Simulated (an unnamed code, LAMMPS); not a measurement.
# An extra electron or hole in a frame of amorphous poly(p-phenylene) (as short chains C38H30) from 300 K (204 atoms), part 2 of 4

Aim: add and remove one electron in a frame of amorphous poly(p-phenylene) (as short chains C38H30) from 300 K (204 atoms), with atoms held and relaxed, and read trapping energy and localisation.

unnamed code; Kohn-Sham DFT, PBE+D3(BJ), PAW (set soft_2), plane waves.

The cell: 114 C and 90 H. The network of contacts between molecules at the start is that of the classical potential that made the cell. The Brillouin zone is sampled at Γ only, in a cell whose shortest periodic width is 13 Å.

So far. Step 2 (Single point at the start): The r.m.s. force at the start is 1.1 eV/Å. Step 3 (Relaxation): The relaxation converged after 19 steps, 9.13 eV below its start, with a largest force component of 0.048 eV/Å.

### Step 4. Single point at the relaxed geometry

The electronic structure is read at the final geometry, in a run of its own.

File input.yaml:

```yaml
crystal:
  lattice:
    - [12.85967, 0.0, 0.0]
    - [0.0, 12.85967, 0.0]
    - [0.0, 0.0, 12.85967]
  atoms:
    - { symbol: C, position: [0.35182, 0.25732, 0.267] }
    - { symbol: C, position: [0.32989, 0.15549, 0.21492] }
    - { symbol: C, position: [0.23917, 0.09954, 0.23785] }
    - { symbol: C, position: [0.222, 0.0017, 0.19495] }
    - { symbol: C, position: [0.29491, 0.95673, 0.12725] }
    - { symbol: C, position: [0.38467, 0.01377, 0.1028] }
    [... 192 atom lines left out ...]
    - { symbol: H, position: [0.57794, 0.38356, 0.3416] }
    - { symbol: H, position: [0.59715, 0.6341, 0.12048] }
    - { symbol: H, position: [0.78342, 0.65451, 0.16005] }
    - { symbol: H, position: [0.44118, 0.44903, 0.14351] }
    - { symbol: H, position: [0.4165, 0.47129, 0.27707] }
    - { symbol: H, position: [0.42606, 0.57742, 0.18932] }
kpoints:
  mp_grid: { grid: [1, 1, 1] }
hamiltonian:
  xc: pbe
  dispersion: d3bj
scf:
  occupations: { method: fixed }
output:
  forces: true
  stress: true
  populations: true
  dos:
    method: { smearing: { sigma: 0.15 } }
    de: 0.1
    projected: { site_lists: { C: [C], H: [H] } }
  eigenvalues: true
  write_density: true
  write_potential: true
  volumetric_format: npy
  elf: true
```

Launch:

```console
dft run input.yaml --threads 4 --pin off --max-ram 8192MiB --backend cpu --events-out ev --progress --plain --runs-dir out
```

Numbers of over 12 decimals in the logs are rounded to 6 here.

Output:

```text
[...]
Crystal: 204 atoms, lattice volume = 2126.618 Å³
Basis set: ecut = 420 eV, 41755 PW (Γ), exchange–correlation on 180×180×180 points (8 copies of the dense FFT grid, shifted against one another)
Bands: 477, of which v1, the nominal top of the filled ones, is band 273 counted from 1 (272 counted from 0)
Symmetry: 1 space group operations
[...]
k-points: 1
[...]
SCF iter   1: F=—  HF=-30052.610295 eV  |F-HF|=—  |Δ(HF+E_count)|=         —  Δρ=3.26e-3  dr2=2.94e-1  ethr=1.77e-3  ⟨swp⟩=5.0  Hψ=1648  notcnv=0  defer=202
[...]
SCF iter   9: F=-30052.620439 eV  HF=-30052.620439 eV  |F-HF|=4.73e-8  |Δ(HF+E_count)|=   3.81e-8  Δρ=1.33e-6  dr2=6.63e-8  ethr=1.83e-11  ⟨swp⟩=23.0  Hψ=4798  notcnv=0
SCF 1 converged in 9 iterations: F = -30052.620439 eV  dr2 = 6.63e-8
[...]
WARN: The input density's exchange-correlation potential varies sharply where the density is thin. Do not read a vacuum level from v_tot or v_xc, or from such a field of the output density. On a cell that repeats whose density bears no net charge and no dipole along the vacuum's axis use v_es (v_loc + v_h of the components); [...]
SCF converged after 9 iterations
Free energy (F): -30052.620439 eV
[...]
Internal energy: -30052.620439 eV  (E = F + TS)
E sigma→0 (E₀):  -30052.620439 eV
Fermi energy:    0.751900 eV
[...]
--- Forces (eV/Å), atoms counted from 1 ---
  atom   1  C     -0.00714821     0.00221012     0.00040848
  atom   2  C      0.01129535     0.00263139     0.00509775
  atom   3  C     -0.01399277    -0.00326015    -0.01201927
  atom   4  C     -0.00415178     0.00182913    -0.00154946
  atom   5  C      0.00961855    -0.00238292     0.00536430
  atom   6  C      0.00108617     0.00386366    -0.00463634
  atom   7  C     -0.00177121     0.00233452    -0.00485766
  atom   8  C     -0.00851640    -0.00208430    -0.00361679
  atom   9  C     -0.00181238    -0.00472576     0.00001914
  atom  10  C     -0.00274526     0.00008642     0.00386316
  atom  11  C      0.00044850     0.00013525     0.00040234
  atom  12  C      0.00067737     0.00186680    -0.00119007
  atom  13  C      0.00016800     0.00194685     0.00137724
  atom  14  C      0.00383342    -0.00102812    -0.00296394
[...]
atom 203  H      0.00334873    -0.00061289    -0.00668216
  atom 204  H     -0.00061126     0.00078628    -0.00004981
  max |Σ_I F_I| component: 7.99e-5 eV/Å
--- Stress (GPa, compression-positive) ---
        0.332802       0.245584       0.073797
        0.245582       0.270771       0.036653
        0.073796       0.036653       0.047887
  P = ⅓ Tr σ = 0.2172 GPa (2.172 kbar)
--- Band table (eV) ---
[...]
--- Löwdin populations: 204 sites ---
  site symbol       q [e]
     0      C      4.4578
     1      C      3.9466
     2      C      4.1386
[...]
203      H      0.8103
  spilling = 0.011531 (of n_electrons = 546.000000)
```

Run time: 48 s. Hardware: 4 threads of Arm Neoverse V1, shared host; peak memory 2.9 GiB.

The program notes that the exchange-correlation potential is rough where the density is thin.

Read from the output:

| Quantity | Value |
| --- | --- |
| free energy | -30052.6204 eV |
| free energy per atom | -147.3168 eV/atom |
| SCF cycles | 9 |
| pressure | 0.2172 GPa |
| r.m.s. force component | 0.00837 eV/Å |
| longest force | 0.0597 eV/Å |
| Fermi energy | 0.7519 eV |
| gap (highest filled to lowest empty level) | 2.683 eV |
| spilling of the projection | 0.01153 |

Löwdin charges by element and coordination (they lack the spilled electrons, 0.031 e an atom on average):

```tsv
element	coordination	atoms	mean charge (e)	spread	least	most
C	all	114	-0.0936	0.116	-0.46	0.0734
C	3	108	-0.0735	0.0808	-0.151	0.0734
C	4	6	-0.455	0.0033	-0.46	-0.450
H	all	90	0.189	0.0065	0.172	0.203
```

States in the cell by windows of 1 eV, zero at the Fermi level; the larger projections on atomic orbitals stand beside the total:

```tsv
from (eV)	to (eV)	total	C p	H s	C s
-18	-17	1.3	0.1	0.1	1.1
-17	-16	29.3	4.7	1.9	22.2
-16	-15	7.6	1.9	0.4	5.1
-15	-14	15.7	4.7	1.0	9.8
-14	-13	47.0	12.9	5.2	28.3
-13	-12	8.5	3.1	0.9	4.4
-12	-11	10.6	3.8	1.5	5.2
-11	-10	27.4	14.8	3.3	8.8
-10	-9	36.6	20.0	5.2	10.8
-9	-8	18.0	12.2	3.2	2.2
-8	-7	14.5	10.3	2.5	1.4
-7	-6	45.0	34.2	6.3	3.8
-6	-5	78.6	56.1	17.5	3.9
-5	-4	49.6	40.3	8.1	0.7
-4	-3	62.3	51.0	10.5	0.5
-3	-2	26.6	21.6	4.7	0.2
-2	-1	47.3	46.5	0.5	0.2
-1	0	18.6	18.2	0.3	0.1
0	1	1.5	1.5	0.0	0.0
1	2	0.0	0.0	0.0	0.0
2	3	7.6	7.1	0.1	0.1
3	4	40.6	36.7	0.9	0.4
4	5	26.8	18.9	3.1	1.1
```

With fixed occupations the program's Fermi level is the highest filled level; weight inside the gap is the broadening of levels at its edges.

The levels nearest the highest filled one (over half full), pooled over k-points and spins:

```tsv
level less the highest filled one (eV)	occupation
-0.585	2
-0.569	2
-0.325	2
-0.133	2
-0.073	2
0	2
2.68	0
2.79	0
2.90	0
2.97	0
3.12	0
3.15	0
```

Valence density in the bc plane at fractional x = 0.232, with atoms of C and H within 0.2 Å of it. It is the smooth field of the valence electrons, not physical close to the nuclei.

Ten even steps from '0' (0.0 e/Å³) to '9' (1.9 e/Å³), each cell a mean:
```
0001122100025753235898766642100000000
4444677421136741013896321110000000013
8989989854456764336994100000000000014
4665444554334688889996200000000000001
1211000111101269864457410000000110000
0000000000000158521012100000012342000
0000000000000024200000000000012583000
0000000000000000000000000110000121000
0000000011100000000000000000000000000
0000000158410000000000000000000000000
0000000147632111000000000000001123441
0000000023456764222100000000013688741
0000000001236774211000000011124897410
0000000000012221000000001354211232100
0000000000000000000000013796210000000
0000000000000000000000013564100000000
0012431000000000000000011111000000000
3357972000000000000000000000000000012
8998752000000000000000000000000000136
9753221000000000000000000000000000148
4210000000000000022100000000012222235
1000000000000001255100000000125863222
0000000000123334676311124432236852100
0000000000124666778754568963223321000
```
Columns run along b (12.9 Å), rows up along c (12.9 Å). Atoms in or near the plane, at fractional coordinates: C at (0.10, 0.24), C at (0.00, 0.19), C at (0.54, 0.96), C at (0.42, 0.82), C at (0.52, 0.85), C at (0.14, 0.90), C at (0.04, 0.87), H at (0.40, 0.73), H at (0.58, 0.80), H at (0.87, 0.72), C at (0.87, 0.49), H at (0.94, 0.53).

ELF in the bc plane at fractional x = 0.232, with atoms of C and H within 0.2 Å of it. It is the smooth field of the valence electrons, not physical close to the nuclei.

Ten even steps from '0' (0.00 × 1e-1) to '9' (9.94 × 1e-1), each cell a mean:
```
5423566510157765347625974685322320025
9757745641357762015766544564210000389
8438835865774575355566300110000000378
6557756865765784497258751000011110025
5764213565311564476599992001234552002
3431000233101799951269840122236888300
0110000000001899960013102663126999710
0000000022100256520000028996103788510
0000002689840000000000037884000121000
4000004899952100001110001110001124677
9200003788654333235751000000135568999
8200013566675587568982001111257636999
3000002346775587457850014432236634776
0000000012355542112200036875212466531
0000110000023210000000136787410123210
0124664000000000100002455577620000000
3456886200233100000002565555410000012
6774476200477510000000122111100000355
3695366300256410000000000000000001365
4576666310001000377510000000013211367
8642222100010002899940000000147643358
6410000001565213799820134311258864445
2100000004888557646621456652247885212
0000133101576469747865853674335774100
```
Columns run along b (12.9 Å), rows up along c (12.9 Å). Atoms in or near the plane, at fractional coordinates: C at (0.10, 0.24), C at (0.00, 0.19), C at (0.54, 0.96), C at (0.42, 0.82), C at (0.52, 0.85), C at (0.14, 0.90), C at (0.04, 0.87), H at (0.40, 0.73), H at (0.58, 0.80), H at (0.87, 0.72), C at (0.87, 0.49), H at (0.94, 0.53).

The highest filled and lowest empty levels differ by 2.68 eV (at Γ alone); a semilocal functional tends to put such gaps too low. It is the spacing of short capped chains, not of the long polymer. In a disordered cell it changes from sample to sample, and tail or defect levels can set it. Mean Löwdin charges: C -0.09, H +0.19 e (they miss 1.2 % of the electrons, so they add up to more than the cell's charge). The largest share in the top eV of filled states is C p (98 % of the projected weight), and in the lowest eV of empty states C p (97 % of the projected weight).

### Step 5. An extra electron, atoms held

The electron count changes by one with the atoms held: a vertical process, on a uniform background, with spin and a narrow Fermi–Dirac smearing. Its energy against the neutral cell hangs on the program's zero of potential.

File input.yaml:

```yaml
crystal:
  lattice:
    - [12.85967, 0.0, 0.0]
    - [0.0, 12.85967, 0.0]
    - [0.0, 0.0, 12.85967]
  atoms:
    [... the 204 atom lines of step 4 ...]
total_charge: -1
kpoints:
  mp_grid: { grid: [1, 1, 1] }
hamiltonian:
  xc: pbe
  dispersion: d3bj
scf:
  occupations: { method: fermi_dirac, width: 0.01 }
  lower_state_search: "off"
output:
  forces: true
  stress: true
  populations: intrinsic
  dos:
    method: { smearing: { sigma: 0.15 } }
    de: 0.1
    projected: { site_lists: { C: [C], H: [H] } }
  eigenvalues: true
  write_density: true
  write_potential: true
  volumetric_format: npy
magnetization:
  spin_polarized: true
  initial_magnetization: 1
```

Output:

```text
[...]
Crystal: 204 atoms, lattice volume = 2126.618 Å³
Basis set: ecut = 420 eV, 41755 PW (Γ), exchange–correlation on 180×180×180 points (8 copies of the dense FFT grid, shifted against one another)
Bands: 478, of which v1, the nominal top of the filled ones, is band 274 counted from 1 (273 counted from 0)
Symmetry: 1 space group operations
[...]
k-points: 1
[...]
Starting moments: Σ|m| = 1 μB on 204 of 204 sites
[...]
SCF iter   1: F=—  HF=-30160.256550 eV  |F-HF|=—  |Δ(HF+E_count)|=         —  Δρ=5.76e-2 (↑5.74e-2 ↓5.76e-2)  dr2=3.04e2  dr2_m=3.11e-2  M=1.000 μB ∫|m|=1.024 μB  β_m=1.00  ethr=3.10e-3  ⟨swp⟩=5.0  Hψ=3842  notcnv=0  defer=304
[...]
spin=Collinear: Resta preconditioning applied to the charge; magnetization (m = ρ↑ − ρ↓) channel mixes plain (no charge-response kernel on spin).
SCF iter   2: F=—  HF=-30093.225520 eV  |F-HF|=—  |Δ(HF+E_count)|=         —  Δρ=3.76e-2 (↑3.76e-2 ↓3.76e-2)  dr2=1.23e2  dr2_m=2.09e-2  M=0.326 μB ∫|m|=0.484 μB  β_m=0.30  ethr=3.10e-3  ⟨swp⟩=2.0  Hψ=1658  notcnv=0  defer=394
[...]
spin=Collinear: Kerker preconditioning applied to the charge; magnetization (m = ρ↑ − ρ↓) channel mixes plain (no charge-response kernel on spin).
SCF iter   3: F=—  HF=-30074.546564 eV  |F-HF|=—  |Δ(HF+E_count)|=    1.87e1  Δρ=2.75e-2 (↑2.75e-2 ↓2.75e-2)  dr2=7.08e1  dr2_m=9.85e-4  M=0.918 μB ∫|m|=0.993 μB  β_m=0.30  ethr=3.10e-3  ⟨swp⟩=2.0  Hψ=860  notcnv=0  defer=394
[...]
SCF iter   6: F=—  HF=-30048.811968 eV  |F-HF|=—  |Δ(HF+E_count)|=   6.52e-1  Δρ=2.32e-3 (↑2.32e-3 ↓2.22e-3)  dr2=1.22e0  dr2_m=1.39e-3  M=0.991 μB ∫|m|=1.103 μB  β_m=0.30  ethr=6.38e-4  ⟨swp⟩=4.5  Hψ=1002  notcnv=0  defer=392
[...]
spin-set hold released at iteration 6 (site moments contracting): the magnetisation degrees of freedom join the quasi-Newton model from the next iteration; the mixer history was flushed
SCF iter   7: F=—  HF=-30048.845940 eV  |F-HF|=—  |Δ(HF+E_count)|=   3.40e-2  Δρ=1.55e-3 (↑1.54e-3 ↓1.55e-3)  dr2=8.62e-1  dr2_m=3.52e-4  M=0.985 μB ∫|m|=1.097 μB  β_m=0.65  ethr=2.23e-4  ⟨swp⟩=1.5  Hψ=833  notcnv=0  defer=392
[...]
SCF iter  24: F=-30049.101724 eV  HF=-30049.101724 eV  |F-HF|=2.88e-9  |Δ(HF+E_count)|=  8.80e-10  Δρ=2.28e-7 (↑2.28e-7 ↓1.68e-7)  dr2=3.76e-9  dr2_m=5.45e-10  M=0.973 μB ∫|m|=1.111 μB  ethr=5.57e-12  ⟨swp⟩=5.5  Hψ=4132  notcnv=0
SCF 1 converged in 24 iterations: F = -30049.101724 eV  dr2 = 3.76e-9
[...]
SCF converged after 24 iterations
Magnetization: 0.9729 μB (273.9864 up, 273.0136 down)
Absolute magnetization: 1.1104 μB (∫|ρ↑−ρ↓|, with the PAW one-centre terms)
[...]
Per-site moments (μB) at R_I (Å): [(-0.00010552, 0.451549), (0.00476204, 0.577151), (-0.000275319, 0.450301), (0.00132235, 0.449800), (0.00215811, 0.578865), [...]
Free energy (F): -30049.101724 eV
[...]
Internal energy: -30049.086815 eV  (E = F + TS)
E sigma→0 (E₀):  -30049.094269 eV
Entropy (-TS):   -0.014909 eV (-0.073 meV/atom)
Fermi energy:    3.565390 eV
[...]
--- Forces (eV/Å), atoms counted from 1 ---
  atom   1  C     -0.01293192    -0.00039873     0.00671390
  atom   2  C      0.01396957     0.03537103     0.00902017
  atom   3  C     -0.03526839    -0.03271410    -0.01761044
  atom   4  C     -0.04168268     0.05943051     0.03186945
  atom   5  C     -0.00881655    -0.15656468    -0.05255888
  atom   6  C      0.04906443     0.06091095    -0.00007522
  atom   7  C      0.00615750    -0.02956115    -0.02599224
  atom   8  C      0.00757535     0.16977014     0.05982688
  atom   9  C     -0.07134058    -0.07395997    -0.03130347
  atom  10  C     -0.05406371     0.10348715     0.00824854
  atom  11  C      0.00936521    -0.12958189    -0.05066351
  atom  12  C      0.04085953     0.05730756     0.06485345
  atom  13  C      0.07797352    -0.08490175    -0.02538358
  atom  14  C     -0.01617685     0.12526644     0.02440967
[...]
atom 203  H      0.00038298    -0.00293680    -0.00672184
  atom 204  H     -0.00525549     0.00402799    -0.00322289
  max |Σ_I F_I| component: 4.56e-6 eV/Å
--- Stress (GPa, compression-positive) ---
        0.371427       0.256798       0.085744
        0.256796       0.190807      -0.012354
        0.085743      -0.012354      -0.014393
  P = ⅓ Tr σ = 0.1826 GPa (1.826 kbar)
--- Band table (eV) ---
[...]
--- intrinsic populations: 204 sites ---
  site symbol       q [e]    m [muB]
     0      C      4.5169    -0.0005
     1      C      3.9926     0.0131
     2      C      4.1902    -0.0011
[...]
203      H      0.8220     0.0005
  spilling = 0.000000 (of n_electrons = 547.000000)
```

Run time: 2.4 min. Hardware: 4 threads; peak memory 5.1 GiB; 9.5 min of CPU time.

An extra electron, atoms held: the energy stands 3.52 eV above that of the reference, with a moment of 0.97 μB.

The levels nearest the highest filled one (over half full), pooled over k-points and spins:

```tsv
level less the highest filled one (eV)	occupation
-2.77	1
-2.66	1
-2.61	1
0	0.654
0.0151	0.294
0.0386	0.038
0.0507	0.012
0.0703	0.002
```

Spin density in the bc plane at fractional x = 0.232, with atoms of C and H within 0.2 Å of it.

Ten even steps from '0' (-0.17 × 1e-2 e/Å³) to '9' (1.55 × 1e-2 e/Å³), each cell a mean:
```
1111111110111000111152015511011101010
0111231010113210000121113211011101110
0001122011135301110110111110011111110
0001111123222112111110011111111111100
1000110112111012111110000011111111111
1110110111111001111100000111111110111
1110111011111000001111111111111000011
1111111111000000011111111001111111011
1111111110000011111111111001111111101
1111111111001111111101100111111111101
1111111100001121111111100111111111101
1111111000012331101111111110111221101
1111111000149611010111011111011111011
1111111001135411011101011111001111111
1111111001111111011100001111100111111
1111000111111000011111000000000011111
1110000000111100011111111110000011111
2110000011111111111111111111111111112
3110000111111110101000100110101111113
2111001111111111000001100111011111111
1111101111111111110011111000011221011
1011110111111111111011111100001211111
1001111101111111232011244200011011111
1111111101111111231012245210111111111
```
Columns run along b (12.9 Å), rows up along c (12.9 Å). Atoms in or near the plane, at fractional coordinates: C at (0.10, 0.24), C at (0.00, 0.19), C at (0.54, 0.96), C at (0.42, 0.82), C at (0.52, 0.85), C at (0.14, 0.90), C at (0.04, 0.87), H at (0.40, 0.73), H at (0.58, 0.80), H at (0.87, 0.72), C at (0.87, 0.49), H at (0.94, 0.53).

[end of part 2 of 4]

[Logs are printed without paths, hosts, clocks, repeated set-up lines and the standing remarks that a program may print on its own settings, such as how far it seeks lower states.]

[Hosts, paths, dates, database ids (printed as entryN), source tags and the programs' standing remarks are cut or masked in the printed files.]
